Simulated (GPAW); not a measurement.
**1T-NbTe2 monolayer: simulated STM images**

Wanted: filled- and empty-state images of 1T-NbTe2 monolayer, with its work function.

Program: GPAW 26.7.0. Level of theory: GPAW, PAW setups; layer in a repeated cell with vacuum, relaxation of atoms and in-plane cell, in the first sound run; inputs show where later runs differ. Results are calculated unless marked as measured.

**1. Starting point**

The cell holds 3 atoms: 2 Te and 1 Nb. Cell: a = 4.108 Å, b = 4.108 Å, c = 17.254 Å, α = 90.0°, β = 90.0°, γ = 120.0°. Vacuum lies along c.

As a file:

```cif
data_structure
_symmetry_space_group_name_H-M 'P 1'
_symmetry_Int_Tables_number 1
_cell_length_a 4.1077
_cell_length_b 4.1077
_cell_length_c 17.2539
_cell_angle_alpha 90.000
_cell_angle_beta 90.000
_cell_angle_gamma 120.000
_cell_volume 252.13
loop_
_atom_site_label
_atom_site_type_symbol
_atom_site_fract_x
_atom_site_fract_y
_atom_site_fract_z
_atom_site_occupancy
Te1 Te 0.66667 0.33333 0.40571 1
Nb2 Nb 0.00000 0.00000 0.50000 1
Te3 Te 0.33333 0.66667 0.59429 1
```

**2. Relaxing the atoms**

The atoms are relaxed first, since the surface dipole, and with it the work function, follows the positions of the outer layers.

Contents of run.py:

```python
import json
import numpy as np
from ase import Atoms
from ase.filters import FrechetCellFilter
from ase.optimize import BFGS
from gpaw import GPAW, PW

slab = Atoms(
    ['Te', 'Nb', 'Te'],
    positions=[
        [2.05386, 1.18580, 7.00000],
        [0.00000, 0.00000, 8.62693],
        [-0.00000, 2.37160, 10.25386]],
    cell=[[4.10773, 0.0, 0.0], [-2.05386, 3.5574, 0.0], [0.0, 0.0, 17.2539]],
    pbc=[True, True, True])

slab.calc = GPAW(mode=PW(600), xc='PBE', kpts={'size': (9, 9, 1), 'gamma': True},
                 occupations={'name': 'fermi-dirac', 'width': 0.05}, nbands='160%',
                 convergence={'density': 1e-05}, maxiter=200,
                 symmetry={'tolerance': 1e-3}, txt='slab.txt')
result = {}
# The in-plane cell is free; stress needs a cell that repeats along all three vectors
path = []
opt = BFGS(FrechetCellFilter(slab, mask=[1, 1, 0, 0, 0, 1]), maxstep=0.2)
opt.attach(lambda: path.append((slab.get_potential_energy(), slab.positions.tolist(), slab.get_forces().tolist())))
result['relaxed'] = bool(opt.run(fmax=0.02, steps=45))
result['path'] = path
result['cell'] = slab.cell.tolist()
print('in-plane lattice', slab.cell.cellpar().round(4)[[0, 1, 5]])
energy = slab.get_potential_energy()
fermi = slab.calc.get_fermi_level()
v = slab.calc.get_electrostatic_potential().mean((0, 1)) - fermi
n = slab.calc.get_pseudo_density().mean((0, 1))
L = slab.cell[2, 2]
z = np.arange(len(v)) * L / len(v)
low, high = slab.positions[:, 2].min(), slab.positions[:, 2].max()
below, above = np.interp([low - 4.8, high + 4.8], z, v)
slopes = [np.interp(x, z, np.gradient(v, z)) for x in (low - 4.8, high + 4.8)]
eps = np.array([[slab.calc.get_eigenvalues(k, s) for k in range(len(slab.calc.get_ibz_k_points()))]
                for s in range(slab.calc.get_number_of_spins())]) - fermi
top, bottom = eps[eps < 0].max(), eps[eps > 0].min()
dipole = slab.get_dipole_moment()[2]
print(f'energy {energy:.4f} eV, Fermi level {fermi:.4f} eV, dipole {dipole:.5f} e A')
print(f'potential 4.8 A off the faces, from the Fermi level: lower {below:.4f} eV, upper {above:.4f} eV')
print(f'slope of the potential there: lower {slopes[0]:.5f}, upper {slopes[1]:.5f} eV/A')
print(f'nearest levels on the mesh: {top:.4f} and {bottom:.4f} eV')
print('magnetic moment', round(slab.get_magnetic_moment(), 3))
result.update(energy=energy, fermi=fermi, dipole=dipole, below=below, above=above, slopes=slopes, edges=[top, bottom],
              z=z.tolist(), v=v.tolist(), n=n.tolist(), positions=slab.positions.tolist(),
              forces=slab.get_forces(apply_constraint=False).tolist(), moments=slab.get_magnetic_moments().tolist())
json.dump(result, open('result.json', 'w'))
```

The run is started by

```bash
> OMP_NUM_THREADS=1 OPENBLAS_NUM_THREADS=1 python run.py
```

What it wrote:

```text
Step          Energy          fmax
BFGS:    0      -17.437239        1.456150
BFGS:    1      -17.496565        1.329739
BFGS:    2      -17.832695        1.156521
BFGS:    3      -17.884908        1.184955
BFGS:    4      -17.984653        0.830004
BFGS:    5      -18.034902        0.294881
BFGS:    6      -18.044027        0.080232
BFGS:    7      -18.044825        0.002153
in-plane lattice [  3.6468   3.6468 119.9999]
energy -18.0294 eV, Fermi level 0.3414 eV, dipole -0.00097 e A
potential 4.8 A off the faces, from the Fermi level: lower 4.6035 eV, upper 4.6053 eV
slope of the potential there: lower -0.00072, upper -0.00017 eV/A
nearest levels on the mesh: -0.0474 and 0.0203 eV
magnetic moment 0.0
```

The job ended after 1.7 min (1 thread of AMD EPYC 9R45 (Zen 5), shared host; peak memory 0.31 GiB).

Numbers from this step:

| Property | Result |
| --- | --- |
| dipole along the normal | -9.71e-4 e·Å |
| levels nearest the Fermi level on the mesh | -0.04743, 0.02028 eV from the Fermi level |

Table of electrostatic potential energy of an electron (without an applied field's), less the Fermi level, planar mean by z:

```csv
z (Å),"electrostatic potential energy of an electron (without an applied field's), less the Fermi level, planar mean (eV)"
0,4.60
1,4.60
2,4.60
3,4.60
4,4.57
5,4.16
6,-2.24
7,-16.2
8,-6.25
9,-11.4
10,-9.67
11,-7.96
12,3.70
13,4.55
14,4.60
15,4.61
16,4.60
17,4.60
```

Pseudo valence density, planar mean against z:

z (Å), pseudo valence density, planar mean (e/Å³) and a bar:
```
      3.0       0.00 
      3.5       0.00 
      4.0       0.00 
      4.5       0.00 
      5.0       0.02 #
      5.5       0.07 ##
      6.0       0.22 #######
      6.5       0.20 ######
      7.0       0.21 #######
      7.5       0.34 ##########
      8.0       0.41 #############
      8.5       0.96 ##############################
      9.0       0.65 ####################
      9.5       0.33 ##########
     10.0       0.33 ##########
     10.5       0.12 ####
     11.0       0.27 ########
     11.5       0.14 ####
     12.0       0.04 #
     12.5       0.01 
     13.0       0.00 
     13.5       0.00 
     14.0       0.00 
     14.5       0.00
```

The relaxation lowered the energy of the cell by 0.612 eV (energies extrapolated to zero smearing; the optimiser's log prints free energies). The largest force left on a free atom is 0.0016 eV/Å.

**3. Plane waves, PBE**

The work function is the vacuum plateau of the electrostatic potential less the Fermi level; a dipole layer lets the two faces have plateaus of their own.

This step: GPAW, PAW setups; slab in vacuum (GPAW 26.7.0).

The cell differs from the one that the last finished run ended in (c 17.254 → 17.719 Å).

Contents of run.py:

```python
import json
import numpy as np
from ase import Atoms
from ase.dft.stm import STM
from gpaw import GPAW, PW

slab = Atoms(
    ['Te', 'Nb', 'Te'],
    positions=[
        [1.82342, 1.05275, 7.00000],
        [-0.00000, 0.00000, 8.85944],
        [0.00000, 2.10551, 10.71889]],
    cell=[[3.64684, 0.0, 0.0], [-1.82342, 3.15826, 0.0], [0.0, 0.0, 17.7189]],
    pbc=[True, True, False])

slab.calc = GPAW(mode=PW(400), xc='PBE', kpts={'size': (9, 9, 1), 'gamma': True},
                 occupations={'name': 'fermi-dirac', 'width': 0.05}, nbands='160%',
                 convergence={'density': 1e-05}, maxiter=200,
                 poissonsolver={'dipolelayer': 'xy'},
                 symmetry={'tolerance': 1e-3}, txt='slab.txt')
result = {}
energy = slab.get_potential_energy()
fermi = slab.calc.get_fermi_level()
v = slab.calc.get_electrostatic_potential().mean((0, 1)) - fermi
n = slab.calc.get_pseudo_density().mean((0, 1))
L = slab.cell[2, 2]
z = np.arange(len(v)) * L / len(v)
low, high = slab.positions[:, 2].min(), slab.positions[:, 2].max()
below, above = np.interp([low - 4.8, high + 4.8], z, v)
slopes = [np.interp(x, z, np.gradient(v, z)) for x in (low - 4.8, high + 4.8)]
eps = np.array([[slab.calc.get_eigenvalues(k, s) for k in range(len(slab.calc.get_ibz_k_points()))]
                for s in range(slab.calc.get_number_of_spins())]) - fermi
top, bottom = eps[eps < 0].max(), eps[eps > 0].min()
dipole = slab.get_dipole_moment()[2]
print(f'energy {energy:.4f} eV, Fermi level {fermi:.4f} eV, dipole {dipole:.5f} e A')
print(f'potential 4.8 A off the faces, from the Fermi level: lower {below:.4f} eV, upper {above:.4f} eV')
print(f'slope of the potential there: lower {slopes[0]:.5f}, upper {slopes[1]:.5f} eV/A')
print(f'nearest levels on the mesh: {top:.4f} and {bottom:.4f} eV')
print('magnetic moment', round(slab.get_magnetic_moment(), 3))
result.update(energy=energy, fermi=fermi, dipole=dipole, below=below, above=above, slopes=slopes, edges=[top, bottom],
              z=z.tolist(), v=v.tolist(), n=n.tolist(), positions=slab.positions.tolist(),
              forces=slab.get_forces(apply_constraint=False).tolist(), moments=slab.get_magnetic_moments().tolist())

# Images need the states of the whole zone, up to time reversal
slab.calc = slab.calc.fixed_density(symmetry={'point_group': False}, txt='states.txt', nbands='250%',
                                    convergence={'bands': 'CBM+1.8'})
stm = STM(slab)
result['stm'] = []
for bias in [-2.0, -1.0, 1.5]:
    height = high + 4.0
    current = stm.get_averaged_current(bias, height)
    x, y, h = stm.scan(bias, current)
    i, f = divmod(height / L * stm.ldos.shape[2], 1)
    I = abs((1 - f) * stm.ldos[:, :, int(i)] + f * stm.ldos[:, :, int(i) + 1])
    print(f'bias {bias} V: mean current at 4.0 A {current:.4e}, corrugation {np.ptp(h):.4f} A')
    result['stm'].append(dict(bias=bias, current=current, h=(h - high).tolist(), I=I.tolist()))
json.dump(result, open('result.json', 'w'))
```

What it wrote:

```text
energy -17.9938 eV, Fermi level 0.2124 eV, dipole -0.00066 e A
potential 4.8 A off the faces, from the Fermi level: lower 4.6026 eV, upper 4.6051 eV
slope of the potential there: lower -0.00027, upper 0.00027 eV/A
nearest levels on the mesh: -0.0476 and 0.0204 eV
magnetic moment 0.0
bias -2.0 V: mean current at 4.0 A 1.4029e-05, corrugation 0.2458 A
bias -1.0 V: mean current at 4.0 A 7.5353e-06, corrugation 0.1761 A
bias 1.5 V: mean current at 4.0 A 2.5001e-05, corrugation 0.0855 A
```

It took 28 s on 1 thread; peak memory 0.33 GiB.

This step gave:

```
dipole along the normal                    : -6.62e-4 e·Å
levels nearest the Fermi level on the mesh : -0.04760, 0.02036 eV from the Fermi level
upper work function                        : 4.605 eV
lower work function                        : 4.603 eV
corrugation -2                             : 0.2458 Å
corrugation -1                             : 0.1761 Å
corrugation 1.5                            : 0.08545 Å
```

The electrostatic potential energy of an electron (without an applied field's), less the Fermi level, planar mean by z:

z (Å), electrostatic potential energy of an electron (without an applied field's), less the Fermi level, planar mean (eV) and a bar from the least value:
```
      0.0        4.6 ##############################
      0.5        4.6 ##############################
      1.0        4.6 ##############################
      1.5        4.6 ##############################
      2.0        4.6 ##############################
      2.5        4.6 ##############################
      3.0        4.6 ##############################
      3.5        4.6 ##############################
      4.0        4.6 ##############################
      4.5        4.5 ##############################
      5.0        4.4 ##############################
      5.5        3.7 #############################
      6.0        0.9 #########################
      6.5       -8.4 ##############
      7.0      -19.1 
      7.5       -9.3 ############
      8.0       -4.0 ###################
      8.5      -11.7 #########
      9.0      -15.7 ####
      9.5       -6.0 #################
     10.0       -5.3 ##################
     10.5      -16.5 ###
     11.0      -14.7 ######
     11.5       -2.0 ######################
     12.0        2.9 ############################
     12.5        4.2 #############################
     13.0        4.5 ##############################
     13.5        4.6 ##############################
     14.0        4.6 ##############################
     14.5        4.6 ##############################
     15.0        4.6 ##############################
     15.5        4.6 ##############################
     16.0        4.6 ##############################
     16.5        4.6 ##############################
     17.0        4.6 ##############################
     17.5        4.6 ##############################
```

Table of pseudo valence density, planar mean by z:

```csv
z (Å),"pseudo valence density, planar mean (e/Å³)"
0.00,0
0.42,0
0.84,0
1.48,0
1.90,2.0e-6
2.32,6.6e-6
2.74,2.0e-5
3.38,1.1e-4
3.80,3.5e-4
4.22,0.00112
4.64,0.00361
5.27,0.0214
5.70,0.0668
6.12,0.181
6.54,0.279
7.17,0.171
7.59,0.348
8.02,0.328
8.44,0.584
9.07,0.883
9.49,0.395
9.91,0.329
10.34,0.304
10.97,0.195
11.39,0.255
11.81,0.113
12.23,0.0382
12.87,0.00654
13.29,0.00200
13.71,6.3e-4
14.13,2.0e-4
14.77,3.7e-5
15.19,1.2e-5
15.61,4.3e-6
16.03,1.7e-6
16.66,0
17.09,0
17.51,0
```

Tip height over the top atom over a1 and a2. Sample bias -2 V, constant current at the mean current 4.0 Å over the top atom.

Ten even steps from '_' (3.87 Å) to '@' (4.12 Å):
```
__..::--==++****####****++==--::..__
..::--==++**####%%####**++==--::..__
::--==++**##%%%%%%%%##**++==--::....
--==++**##%%@@@@@@%%##**++==--::::::
==++**##%%@@@@@@@@%%##**++==--::::--
++**##%%@@@@@@@@@@%%##**++==--::--==
++**##%%@@@@@@@@%%##**++==--------==
**##%%%%@@@@@@%%%%##**++==------==++
**####%%%%%%%%####**++==--------==++
****##########****++====------====++
++************++++====--------====++
++++++++++++++====--------------====
==============--------------------==
------------------------------------
::::::::::::::------====------::::::
........::::----==========----::::..
______..::--====++++++++====--::..__
____..::--==++++******++++==--::..__
```
Columns: a1 from 0 to 0.944; rows upwards: a2 from 0 to 0.944.

Local density of states summed over the bias window over a1 and a2. Sample bias -2 V, constant height 4.0 Å over the top atom.

Values in units of 1e-5 arbitrary, 12 rows by 16 columns, each cell a mean:
```
1.1 1.1 1.2 1.3 1.4 1.5 1.6 1.6 1.6 1.6 1.5 1.4 1.3 1.2 1.1 1.1
1.2 1.2 1.4 1.5 1.6 1.7 1.7 1.7 1.7 1.6 1.5 1.4 1.3 1.2 1.1 1.1
1.3 1.4 1.5 1.6 1.8 1.8 1.9 1.8 1.8 1.6 1.5 1.4 1.3 1.2 1.2 1.2
1.4 1.5 1.6 1.8 1.8 1.9 1.9 1.8 1.7 1.6 1.5 1.4 1.3 1.2 1.2 1.3
1.5 1.6 1.7 1.8 1.9 1.9 1.8 1.8 1.6 1.5 1.4 1.3 1.3 1.2 1.3 1.4
1.5 1.6 1.7 1.8 1.8 1.8 1.7 1.6 1.5 1.5 1.4 1.3 1.3 1.3 1.3 1.4
1.5 1.6 1.6 1.6 1.6 1.6 1.6 1.5 1.4 1.3 1.3 1.2 1.2 1.3 1.4 1.4
1.4 1.5 1.5 1.5 1.5 1.5 1.4 1.4 1.3 1.3 1.2 1.2 1.2 1.3 1.3 1.4
1.3 1.3 1.3 1.3 1.3 1.3 1.3 1.3 1.3 1.2 1.2 1.2 1.2 1.3 1.3 1.3
1.2 1.2 1.2 1.2 1.2 1.2 1.2 1.3 1.3 1.3 1.3 1.3 1.3 1.2 1.2 1.2
1.1 1.1 1.1 1.2 1.2 1.2 1.3 1.4 1.4 1.4 1.4 1.3 1.3 1.2 1.2 1.1
1.1 1.1 1.1 1.2 1.3 1.3 1.4 1.5 1.5 1.5 1.4 1.4 1.3 1.2 1.1 1.1
```
Columns: a1 from 0 to 0.944; rows upwards: a2 from 0 to 0.944.

Tip height over the top atom over a1 and a2. Sample bias -1 V, constant current at the mean current 4.0 Å over the top atom.

Ten even steps from '0' (3.91 Å) to '9' (4.08 Å):
```
012345677776543210
123456777776543210
234567888876543211
345678898876543222
456789999876543223
567889998876543234
677899998776543345
677889887765443445
677888877665444456
677777776654434456
666666665544334455
555555554443334445
444444444433334444
333333333444443333
222222234444443222
111122344555443221
000123455665543210
001234566666543210
```
Columns: a1 from 0 to 0.944; rows upwards: a2 from 0 to 0.944.

(Continued in part 2 of 2.)

[Logs are printed without paths, hosts, clocks, repeated set-up lines and the standing remarks that a program may print on its own settings, such as how far it seeks lower states.]

[Hosts, paths, dates, database ids (printed as entryN), source tags and the programs' standing remarks are cut or masked in the printed files.]
